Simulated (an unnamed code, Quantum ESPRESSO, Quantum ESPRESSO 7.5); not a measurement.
**vacuum gap of 3.5 Å between two W(110) faces: ballistic transmission**

Aim: the zero-bias transmission with pwcond for this junction: vacuum gap of 3.5 Å between two W(110) faces.

Calculated with Quantum ESPRESSO 7.5; plane-wave DFT, PBE, JTH PAW pseudopotentials (cross-check by the unnamed code with PAW datasets).

**1. Set-up**

The cell holds 16 atoms: 16 W. Its edges and angles: a = 3.180 Å, b = 2.754 Å, c = 37.229 Å, α = 90.0°, β = 90.0°, γ = 54.7°. It derives from W. Regions: left lead, 8 atoms (8 W); right lead, 8 atoms (8 W). The structure is stacked along c, and the current runs across the ab planes.

**2. Ground state**

One periodic cell holds a stretch of lead, the junction and more lead; the atoms stay as built.

Contents of scf.in:

```
&control
  prefix = 'scf'
  outdir = './out'
  pseudo_dir = './pseudo'
  calculation = 'scf'
  tprnfor = .true.
/
&system
  ibrav = 0
  nat = 16
  ntyp = 1
  ecutwfc = 45
  ecutrho = 360
  occupations = 'smearing'
  smearing = 'mv'
  degauss = 0.01
/
&electrons
  conv_thr = 1e-07
  mixing_beta = 0.25
  electron_maxstep = 120
  mixing_mode = 'local-TF'
/
ATOMIC_SPECIES
  W   183.8400  W.GGA_PBE-JTH.UPF
CELL_PARAMETERS angstrom
  3.18000000000000 0.00000000000000 0.00000000000000
  1.59000000000000 2.24859956417322 0.00000000000000
  0.00000000000000 0.00000000000000 37.22899346259832
ATOMIC_POSITIONS crystal
  W   0.000000000000 0.000000000000 0.000000000000
  W   0.500000000000 0.000000000000 0.060399150099
  W   0.000000000000 0.000000000000 0.120798300198
  W   0.500000000000 0.000000000000 0.181197450296
  W   0.000000000000 0.000000000000 0.241596600395
  W   0.500000000000 0.000000000000 0.301995750494
  W   0.000000000000 0.000000000000 0.362394900593
  W   0.500000000000 0.000000000000 0.422794050691
  W   0.000000000000 0.000000000000 0.516806799210
  W   0.500000000000 0.000000000000 0.577205949309
  W   0.000000000000 0.000000000000 0.637605099407
  W   0.500000000000 0.000000000000 0.698004249506
  W   0.000000000000 0.000000000000 0.758403399605
  W   0.500000000000 0.000000000000 0.818802549704
  W   0.000000000000 0.000000000000 0.879201699802
  W   0.500000000000 0.000000000000 0.939600849901
K_POINTS automatic
  9 10 1 0 0 0
```

Command:

```console
> OMP_NUM_THREADS=1 mpirun -n 4 pw.x -nk 4 -in scf.in > scf.out
```

The program printed:

```text
Program PWSCF v.7.5 starts
[citation notice left out]

     Parallel version (MPI & OpenMP), running on       4 processor cores
     Number of MPI processes:                 4
     Threads/MPI process:                     1

     MPI processes distributed on     1 nodes
[...]
Current dimensions of program PWSCF are:
     Max number of different atomic species (ntypx) = 10
     Max number of k-points (npk) =  40000
     Max angular momentum in pseudopotentials (lmaxx) =  4
     file W.GGA_PBE-JTH.UPF: wavefunction(s)  5S 6S 5P 6P 5D 0D renormalized
     Message from routine setup:
     using ibrav=0 with symmetry is DISCOURAGED, use correct ibrav instead

     K-points division:     npool     =       4
     Subspace diagonalization in iterative solution of the eigenvalue problem:
     a serial algorithm will be used

     G-vector sticks info
     --------------------
     sticks:   dense  smooth     PW     G-vecs:    dense   smooth      PW
     Sum         731     367    129               207227    73119   14969

     Using Slab Decomposition

     bravais-lattice index     =            0
     lattice parameter (alat)  =       6.0093  a.u.
     unit-cell volume          =    1796.4583 (a.u.)^3
     number of atoms/cell      =           16
     number of atomic types    =            1
     number of electrons       =       224.00
     number of Kohn-Sham states=          134
     kinetic-energy cutoff     =      45.0000  Ry
     charge density cutoff     =     360.0000  Ry
     scf convergence threshold =      1.0E-07
     mixing beta               =       0.2500
     number of iterations used =            8  local-TF  mixing
     Exchange-correlation= SLA PW PBX PBC
                           (   1   4   3   4   0   0   0)

     celldm(1)=   6.009329  celldm(2)=   0.000000  celldm(3)=   0.000000
     celldm(4)=   0.000000  celldm(5)=   0.000000  celldm(6)=   0.000000

     crystal axes: (cart. coord. in units of alat)
               a(1) = (   1.000000   0.000000   0.000000 )
               a(2) = (   0.500000   0.707107   0.000000 )
               a(3) = (   0.000000   0.000000  11.707231 )

     reciprocal axes: (cart. coord. in units 2 pi/alat)
               b(1) = (  1.000000 -0.707107  0.000000 )
               b(2) = (  0.000000  1.414214  0.000000 )
               b(3) = (  0.000000  0.000000  0.085417 )

     PseudoPot. # 1 for W  read from file:
     ./pseudo/W.GGA_PBE-JTH.UPF
     Pseudo is Projector augmented-wave + core cor, Zval = 14.0
     Generated using ATOMPAW code
     Shape of augmentation charge: BESSEL
     Using radial grid of 1121 points,  6 beta functions with:
                l(1) =   0
                l(2) =   0
                l(3) =   1
                l(4) =   1
                l(5) =   2
                l(6) =   2
     Q(r) pseudized with 0 coefficients

     atomic species   valence    mass     pseudopotential
     W                14.00   183.84000     W ( 1.00)

      4 Sym. Ops. (no inversion) found

   Cartesian axes

     site n.     atom                  positions (alat units)
         1        W      tau(   1) = (   0.0000000   0.0000000   0.0000000  )
         2        W      tau(   2) = (   0.5000000   0.0000000   0.7071068  )
         3        W      tau(   3) = (   0.0000000   0.0000000   1.4142136  )
         4        W      tau(   4) = (   0.5000000   0.0000000   2.1213203  )
         5        W      tau(   5) = (   0.0000000   0.0000000   2.8284271  )
         6        W      tau(   6) = (   0.5000000   0.0000000   3.5355339  )
         7        W      tau(   7) = (   0.0000000   0.0000000   4.2426407  )
         8        W      tau(   8) = (   0.5000000   0.0000000   4.9497475  )
         9        W      tau(   9) = (   0.0000000   0.0000000   6.0503764  )
        10        W      tau(  10) = (   0.5000000   0.0000000   6.7574832  )
        11        W      tau(  11) = (   0.0000000   0.0000000   7.4645900  )
        12        W      tau(  12) = (   0.5000000   0.0000000   8.1716967  )
        13        W      tau(  13) = (   0.0000000   0.0000000   8.8788035  )
        14        W      tau(  14) = (   0.5000000   0.0000000   9.5859103  )
        15        W      tau(  15) = (   0.0000000   0.0000000  10.2930171  )
        16        W      tau(  16) = (   0.5000000   0.0000000  11.0001239  )

     number of k points=    46  Marzari-Vanderbilt smearing, width (Ry)=  0.0100
                       cart. coord. in units 2pi/alat
        k(    1) = (   0.0000000   0.0000000   0.0000000), wk =   0.0222222
        k(    2) = (   0.0000000   0.1414214   0.0000000), wk =   0.0444444
        k(    3) = (   0.0000000   0.2828427   0.0000000), wk =   0.0444444
        k(    4) = (   0.0000000   0.4242641   0.0000000), wk =   0.0444444
        k(    5) = (   0.0000000   0.5656854   0.0000000), wk =   0.0444444
        k(    6) = (   0.0000000  -0.7071068   0.0000000), wk =   0.0222222
        k(    7) = (   0.1111111  -0.0785674   0.0000000), wk =   0.0444444
        k(    8) = (   0.1111111   0.0628539   0.0000000), wk =   0.0444444
        k(    9) = (   0.1111111   0.2042753   0.0000000), wk =   0.0444444
        k(   10) = (   0.1111111   0.3456966   0.0000000), wk =   0.0444444
[...]
k(   46) = (   0.4444444  -0.4556910   0.0000000), wk =   0.0444444

     Dense  grid:   207227 G-vectors     FFT dimensions: (  40,  32, 432)

     Smooth grid:    73119 G-vectors     FFT dimensions: (  25,  24, 320)

     Estimated max dynamical RAM per process >     593.34 MB

     Estimated total dynamical RAM >       2.17 GB

     Initial potential from superposition of free atoms

     starting charge     223.9911, renormalised to     224.0000
     Starting wfcs are  288 randomized atomic wfcs
     Checking if some PAW data can be deallocated...

     total cpu time spent up to now is       26.8 secs

     per-process dynamical memory:   389.9 Mb

     Self-consistent Calculation

     iteration #  1     ecut=    45.00 Ry     beta= 0.25
     Davidson diagonalization with overlap
     ethr =  1.00E-02,  avg # of iterations =  2.0

     total cpu time spent up to now is       60.4 secs

     total energy              =  -12164.13349936 Ry
     estimated scf accuracy    <       3.07002524 Ry

     iteration #  2     ecut=    45.00 Ry     beta= 0.25
[...]
total energy              =  -12163.94476480 Ry
     estimated scf accuracy    <       1.71474269 Ry

     iteration #  3     ecut=    45.00 Ry     beta= 0.25
[...]
19.2783  19.2918  19.2948  19.3392  19.4760  19.4950  19.6152  19.6478
    19.7316  19.7685  19.7903  19.9264  20.2385  20.6878  20.8659  20.8921
    20.9942  21.0548  21.1502  21.2214  21.2617  21.4383  21.5793  21.7379
    21.7578  21.7725  21.8299  21.8841  21.8944  21.9761

          k = 0.0000 0.2828 0.0000 (  9257 PWs)   bands (ev):

   -53.6191 -53.6189 -53.6057 -53.5992 -53.5933 -53.5851 -53.5737 -53.5582
   -53.5454 -53.5371 -53.5286 -53.5185 -53.5086 -53.5065 -53.5047 -53.4977
   -18.3159 -18.2945 -18.2524 -18.1935 -18.1317 -18.0569 -17.9796 -17.8897
   -17.8156 -17.7977 -17.7921 -17.7705 -17.7546 -17.7416 -17.7214 -17.7114
   -17.7084 -17.6986 -17.6891 -17.6856 -17.6763 -17.6375 -17.6169 -17.6136
   -17.5923 -17.5784 -17.5777 -17.5673 -17.5664 -17.5606 -17.5553 -17.5476
   -17.5472 -17.5132 -17.5074 -17.4912 -17.4722 -17.4715 -17.4390 -17.4181
   -17.4077 -17.3839 -17.3727 -17.3707 -17.3552 -17.3020 -17.2624 -17.2319
    12.7309  12.8501  13.0296  13.3197  13.5992  14.0164  14.3281  14.8025
    15.0644  15.4659  15.6115  15.6439  15.6935  15.7227  15.8381  16.0164
    17.5100  17.5122  17.6325  17.6576  17.7501  17.8460  17.9594  18.2522
    18.4791  18.5127  18.5892  18.7681  18.9110  18.9112  18.9316  18.9446
    18.9738  19.0092  19.0151  19.0520  19.0556  19.1023  19.1728  19.2096
    19.2661  19.3048  19.3326  19.4523  19.4923  19.5609  19.5883  19.6135
    19.6639  19.9072  20.0845  20.2316  20.2475  20.4901  20.5375  20.6397
    20.6564  20.6689  20.7234  20.7865  20.8325  20.8455  20.9268  20.9318
    21.0131  21.0518  21.1123  21.1231  21.1972  21.4261

          k = 0.0000 0.4243 0.0000 (  9171 PWs)   bands (ev):

   -53.5807 -53.5805 -53.5673 -53.5617 -53.5566 -53.5491 -53.5385 -53.5240
   -53.5122 -53.5048 -53.4970 -53.4877 -53.4780 -53.4760 -53.4749 -53.4685
   -18.2042 -18.1871 -18.1522 -18.1060 -18.0741 -18.0735 -18.0627 -18.0581
   -18.0484 -18.0376 -18.0250 -18.0218 -18.0106 -17.9967 -17.9951 -17.9397
   -17.9336 -17.9114 -17.8814 -17.8498 -17.8488 -17.8459 -17.8269 -17.8257
   -17.8199 -17.8132 -17.8035 -17.7915 -17.7869 -17.7728 -17.7311 -17.7258
   -17.6790 -17.6596 -17.6374 -17.5999 -17.5799 -17.5658 -17.5334 -17.5087
   -17.4998 -17.4986 -17.4961 -17.4192 -17.3524 -17.3001 -17.2623 -17.2332
    14.0115  14.1296  14.3093  14.5868  14.8573  15.2188  15.4883  15.7190
    15.7936  15.7981  15.9220  15.9619  16.0896  16.1091  16.1953  16.2181
    16.2224  16.2313  16.2474  16.3824  16.6203  16.8964  17.0622  17.4251
    17.4432  17.7887  17.9093  17.9229  17.9664  18.1077  18.3521  18.4000
    18.4542  18.6848  18.7319  18.7736  19.1069  19.1615  19.5810  20.0857
    20.4501  20.4520  20.4775  20.5486  20.5798  20.6669  20.8328  20.8941
    20.9056  20.9882  21.0043  21.0407  21.0419  21.0681  21.0715  21.2252
    21.3201  21.3221  21.3600  21.3622  21.6242  21.6900  22.0089  22.1808
    22.2518  22.2735  22.6638  22.6735  22.7728  22.8104

          k = 0.0000 0.5657 0.0000 (  9081 PWs)   bands (ev):

   -53.5495 -53.5493 -53.5361 -53.5312 -53.5268 -53.5198 -53.5098 -53.4962
   -53.4852 -53.4786 -53.4715 -53.4628 -53.4532 -53.4512 -53.4506 -53.4448
   -18.3628 -18.3604 -18.3429 -18.3229 -18.3002 -18.2737 -18.2427 -18.2078
   -18.1737 -18.1434 -18.1185 -18.1109 -18.1009 -18.0935 -18.0858 -18.0521
   -18.0457 -18.0267 -18.0252 -18.0229 -18.0151 -18.0135 -17.9921 -17.9846
   -17.9595 -17.9378 -17.9217 -17.8799 -17.8756 -17.8315 -17.8076 -17.7834
   -17.7405 -17.7239 -17.7017 -17.6665 -17.6468 -17.6331 -17.6079 -17.5984
   -17.5954 -17.5668 -17.4884 -17.4107 -17.3468 -17.2975 -17.2619 -17.2345
    14.4352  14.5523  14.7326  15.0022  15.1390  15.1894  15.2390  15.2696
    15.2740  15.3579  15.4121  15.5248  15.5654  15.6246  15.7244  15.7869
    15.8493  15.9283  15.9824  16.0953  16.2145  16.3076  16.4563  16.8517
    17.1477  17.2946  17.4211  17.6288  17.6858  17.9388  18.0005  18.2923
    18.6348  18.7662  18.9431  19.2381  19.5609  19.8038  19.8668  20.1854
    20.4177  20.8607  20.8858  21.0842  21.0853  21.1628  21.4874  21.5158
    21.7114  21.7461  21.7852  21.9587  22.1949  22.4458  22.5190  22.6390
    22.6815  22.8412  23.0125  23.4728  23.4814  23.5849  23.5909  23.6305
    23.7732  23.8377  23.9609  24.1560  24.2447  24.5251

          k = 0.0000-0.7071 0.0000 (  9108 PWs)   bands (ev):

   -53.5375 -53.5374 -53.5241 -53.5195 -53.5154 -53.5086 -53.4989 -53.4856
   -53.4749 -53.4686 -53.4617 -53.4533 -53.4438 -53.4417 -53.4412 -53.4358
   -18.4711 -18.4678 -18.4489 -18.4257 -18.3995 -18.3690 -18.3334 -18.2935
   -18.2540 -18.2183 -18.1867 -18.1568 -18.1303 -18.1098 -18.1018 -18.0992
   -18.0948 -18.0881 -18.0756 -18.0650 -18.0584 -18.0338 -18.0232 -18.0009
   -17.9745 -17.9626 -17.9241 -17.9204 -17.8715 -17.8624 -17.8228 -17.7952
   -17.7795 -17.7402 -17.7131 -17.7046 -17.6708 -17.6454 -17.6377 -17.6361
   -17.6329 -17.5597 -17.4831 -17.4071 -17.3445 -17.2965 -17.2618 -17.2349
    14.4221  14.5342  14.7070  14.8710  14.8812  14.9433  14.9593  14.9770
    15.0677  15.1319  15.1888  15.2581  15.3744  15.3972  15.5212  15.5918
    15.6392  15.7221  15.7473  16.0169  16.0643  16.1099  16.3666  16.8797
    17.1182  17.2465  17.2821  17.4570  17.7723  17.9189  18.1317  18.3594
    18.6167  19.0994  19.1068  19.5646  19.7511  20.3230  20.3596  20.6659
    20.6934  20.7854  20.8153  20.9192  21.1195  21.2436  21.4520  21.5270
    21.7037  21.7519  21.7721  22.0423  22.3576  22.5141  22.6044  22.6653
    22.9109  23.2228  23.3166  23.9375  24.2432  24.3814  24.4399  24.7590
    24.8233  25.1498  25.4454  25.4929  25.6161  25.6272

[...]
the Fermi energy is    20.6357 ev

!    total energy              =  -12163.97442091 Ry
     total all-electron energy =    -12163.974421 Ry
     estimated scf accuracy    <       0.00000008 Ry
     smearing contrib. (-TS)   =      -0.00034309 Ry
     internal energy E=F+TS    =  -12163.97407782 Ry

     The total energy is F=E-TS. E is the sum of the following terms:
     one-electron contribution =    -526.92036780 Ry
     hartree contribution      =     492.43615898 Ry
     xc contribution           =    -451.76413690 Ry
     ewald contribution        =   -1716.23227637 Ry
     one-center paw contrib.   =   -9961.49345572 Ry

     convergence has been achieved in  15 iterations

     Forces acting on atoms (cartesian axes, Ry/au):

     atom    1 type  1   force =     0.00000000    0.00000000   -0.00114360
     atom    2 type  1   force =     0.00000000    0.00000000    0.00120904
     atom    3 type  1   force =     0.00000000    0.00000000    0.00013230
     atom    4 type  1   force =     0.00000000    0.00000000   -0.00208050
     atom    5 type  1   force =     0.00000000    0.00000000    0.00121381
     atom    6 type  1   force =     0.00000000    0.00000000    0.00098922
     atom    7 type  1   force =     0.00000000    0.00000000    0.01891778
     atom    8 type  1   force =     0.00000000    0.00000000    0.03560990
     atom    9 type  1   force =     0.00000000    0.00000000   -0.03568966
     atom   10 type  1   force =     0.00000000    0.00000000   -0.01866732
     atom   11 type  1   force =     0.00000000    0.00000000   -0.00097346
     atom   12 type  1   force =     0.00000000    0.00000000   -0.00133676
     atom   13 type  1   force =     0.00000000    0.00000000    0.00214097
     atom   14 type  1   force =     0.00000000    0.00000000   -0.00020604
     atom   15 type  1   force =     0.00000000    0.00000000   -0.00152472
     atom   16 type  1   force =     0.00000000    0.00000000    0.00140904

     Total force =     0.057179     Total SCF correction =     0.002269

[...]
=------------------------------------------------------------------------------=
   JOB DONE.
=------------------------------------------------------------------------------=
```

The job ended after 9.2 min (4 MPI ranks of Arm Neoverse V2, shared host; peak memory 2.1 GiB; 37 min of CPU time).

Numbers from this step:

| Quantity | Value |
| --- | --- |
| free energy | -165499.3031 eV |
| Fermi energy | 20.64 eV |

The program's own clock; routines nest. Time by routine:

| routine | wall time (s) | calls |
| --- | --- | --- |
| PWSCF | 551 | 1 |
| electrons | 517.7 | 1 |
| c_bands | 448.6 | 15 |
| cegterg | 427.7 | 180 |
| h_psi | 228.1 | 725 |
| fftw | 143.6 | 135906 |
| vloc_psi | 130.7 | 725 |
| calbec | 72.96 | 953 |
| sum_band | 53.68 | 15 |
| add_vuspsi | 47.57 | 725 |
| s_psi | 47.54 | 725 |
| h_psi:calbec | 47.34 | 725 |
| init_run | 26.68 | 1 |
| wfcinit | 25.34 | 1 |

The run needed 15 iterations to bring the estimated error under 1e-07 Ry; the largest force on any atom, held or free, is 0.92 eV/Å.

(Continued in part 2 of 5.)

[Logs are printed without paths, hosts, clocks, repeated set-up lines and the standing remarks that a program may print on its own settings, such as how far it seeks lower states.]

[Hosts, paths, dates, database ids (printed as entryN), source tags and the programs' standing remarks are cut or masked in the printed files.]

[Maps of the electrostatic potential energy from the unnamed code leave out the sawtooth potential of an applied field or a dipole correction, so their vacuum need not be flat; planar profiles and work functions include it.]
